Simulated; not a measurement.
Records of electronic-structure calculations.

```cif
data_al22cd
_symmetry_space_group_name_H-M 'P 1'
_symmetry_Int_Tables_number 1
_cell_length_a 2.8623
_cell_length_b 2.8623
_cell_length_c 67.4316
_cell_angle_alpha 90.000
_cell_angle_beta 90.000
_cell_angle_gamma 120.000
_cell_volume 478.45
loop_
_atom_site_label
_atom_site_type_symbol
_atom_site_fract_x
_atom_site_fract_y
_atom_site_fract_z
_atom_site_occupancy
Al1 Al 0.00000 0.00000 0.10381 1
Al2 Al 0.33333 0.66667 0.13847 1
Al3 Al 0.66667 0.33333 0.17313 1
Al4 Al 0.00000 0.00000 0.20779 1
Al5 Al 0.33333 0.66667 0.24244 1
Al6 Al 0.66667 0.33333 0.27710 1
Al7 Al 0.00000 0.00000 0.31176 1
Al8 Al 0.33333 0.66667 0.34642 1
Al9 Al 0.66667 0.33333 0.38108 1
Al10 Al 0.00000 0.00000 0.41574 1
Al11 Al 0.33333 0.66667 0.45040 1
Cd12 Cd 0.66667 0.33333 0.49028 1
Al13 Al 0.33333 0.66667 0.54960 1
Al14 Al 0.66667 0.33333 0.58426 1
Al15 Al 0.00000 0.00000 0.61892 1
Al16 Al 0.33333 0.66667 0.65358 1
Al17 Al 0.66667 0.33333 0.68824 1
Al18 Al 0.00000 0.00000 0.72290 1
Al19 Al 0.33333 0.66667 0.75756 1
Al20 Al 0.66667 0.33333 0.79221 1
Al21 Al 0.00000 0.00000 0.82687 1
Al22 Al 0.33333 0.66667 0.86153 1
Al23 Al 0.66667 0.33333 0.89619 1
_calc_subject 'Al(111) + 1 layer Cd(0001) / 4.0 Å vacuum / Al(111) under bias'
_calc_method 'plane-wave DFT, PBE, PAW files; density and current solved under bias between two reservoirs (Landauer), atoms on ideal sites; PAW set soft_1 (and 1 further level or step)'
_calc_program 'unnamed code'
_calc_settings_of_one_run 'cutoff 420 eV, 8×8×1 k-mesh, Fermi-Dirac occupations, smearing width 0.1 eV, lead face Al(111), overlayer Cd(0001), overlayer layers 1, gap 4 A, plane to plane, PAW set soft 1'
_calc_cost '1 run, 3.5 min in all on 4 threads of Arm Neoverse V2, shared host (the runs of this entry)'
_calc_notes 'The program’s warnings: xc potential rough in thin density. On every other k-point the current differs by up to 1.9 % (at -0.5 V), a sign, though no proof, that the mesh serves.'
_calc_conductance_at_0_v '3.2e14 S/m²'
_calc_current_density_at_minus_1_v '-3.42e14 A/m²'
_calc_current_density_at_minus_0p5_v '-1.68e14 A/m²'
_calc_current_density_at_0p5_v '1.69e14 A/m²'
_calc_current_density_at_1_v '3.38e14 A/m²'
_calc_voltage_drop_at_1_v '0.804 V'
```

[Logs are printed without paths, hosts, clocks, repeated set-up lines and the standing remarks that a program may print on its own settings, such as how far it seeks lower states.]

[Hosts, paths, dates, database ids (printed as entryN), source tags and the programs' standing remarks are cut or masked in the printed files.]
